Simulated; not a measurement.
# Calculated records

```json
{"subject": "Mg(0001) + 1 layer Sc(0001) / 5.0 Å vacuum / Mg(0001): current against voltage", "lattice_ang": [[3.2093, 0.0, 0.0], [-1.6046, 2.7793, 0.0], [0.0, 0.0, 68.5955]], "atoms": [["Mg", 0.3333, 0.6667, 0.102], ["Mg", 0.6667, 0.3333, 0.14], ["Mg", 0.3333, 0.6667, 0.178], ["Mg", 0.6667, 0.3333, 0.216], ["Mg", 0.3333, 0.6667, 0.254], ["Mg", 0.6667, 0.3333, 0.2919], ["Mg", 0.3333, 0.6667, 0.3299], ["Mg", 0.6667, 0.3333, 0.3679], ["Mg", 0.3333, 0.6667, 0.4059], ["Mg", 0.6667, 0.3333, 0.4439], ["Sc", 0.3333, 0.6667, 0.4833], ["Mg", 0.3333, 0.6667, 0.5561], ["Mg", 0.6667, 0.3333, 0.5941], ["Mg", 0.3333, 0.6667, 0.6321], ["Mg", 0.6667, 0.3333, 0.6701], ["Mg", 0.3333, 0.6667, 0.7081], ["Mg", 0.6667, 0.3333, 0.746], ["Mg", 0.3333, 0.6667, 0.784], ["Mg", 0.6667, 0.3333, 0.822], ["Mg", 0.3333, 0.6667, 0.86], ["Mg", 0.6667, 0.3333, 0.898]], "method": "plane-wave DFT, PBE, PAW files; density and current solved under bias between two reservoirs (Landauer), atoms on ideal sites; PAW set soft_1 (and 1 further level or step)", "program": "unnamed code", "settings_of_one_run": "cutoff 420 eV, 7×7×1 k-mesh, Fermi-Dirac occupations, smearing width 0.1 eV, lead face Mg(0001), overlayer Sc(0001), overlayer layers 1, gap 5 A, plane to plane, PAW set soft 1", "cost": "1 run, 12 min in all on 4 threads of Arm Neoverse V1, shared host (the runs of this entry)", "notes": "The program’s warnings: xc potential rough in thin density.", "results": {"conductance_at_0_v": "1.3e14 S/m²", "current_density_at_minus_1_v": "-1.11e14 A/m²", "current_density_at_minus_0p5_v": "-4.79e13 A/m²", "current_density_at_0p5_v": "5.26e13 A/m²", "current_density_at_1_v": "1.22e14 A/m²", "voltage_drop_at_1_v": "0.870 V"}}
```

[Logs are printed without paths, hosts, clocks, repeated set-up lines and the standing remarks that a program may print on its own settings, such as how far it seeks lower states.]

[Hosts, paths, dates, database ids (printed as entryN), source tags and the programs' standing remarks are cut or masked in the printed files.]
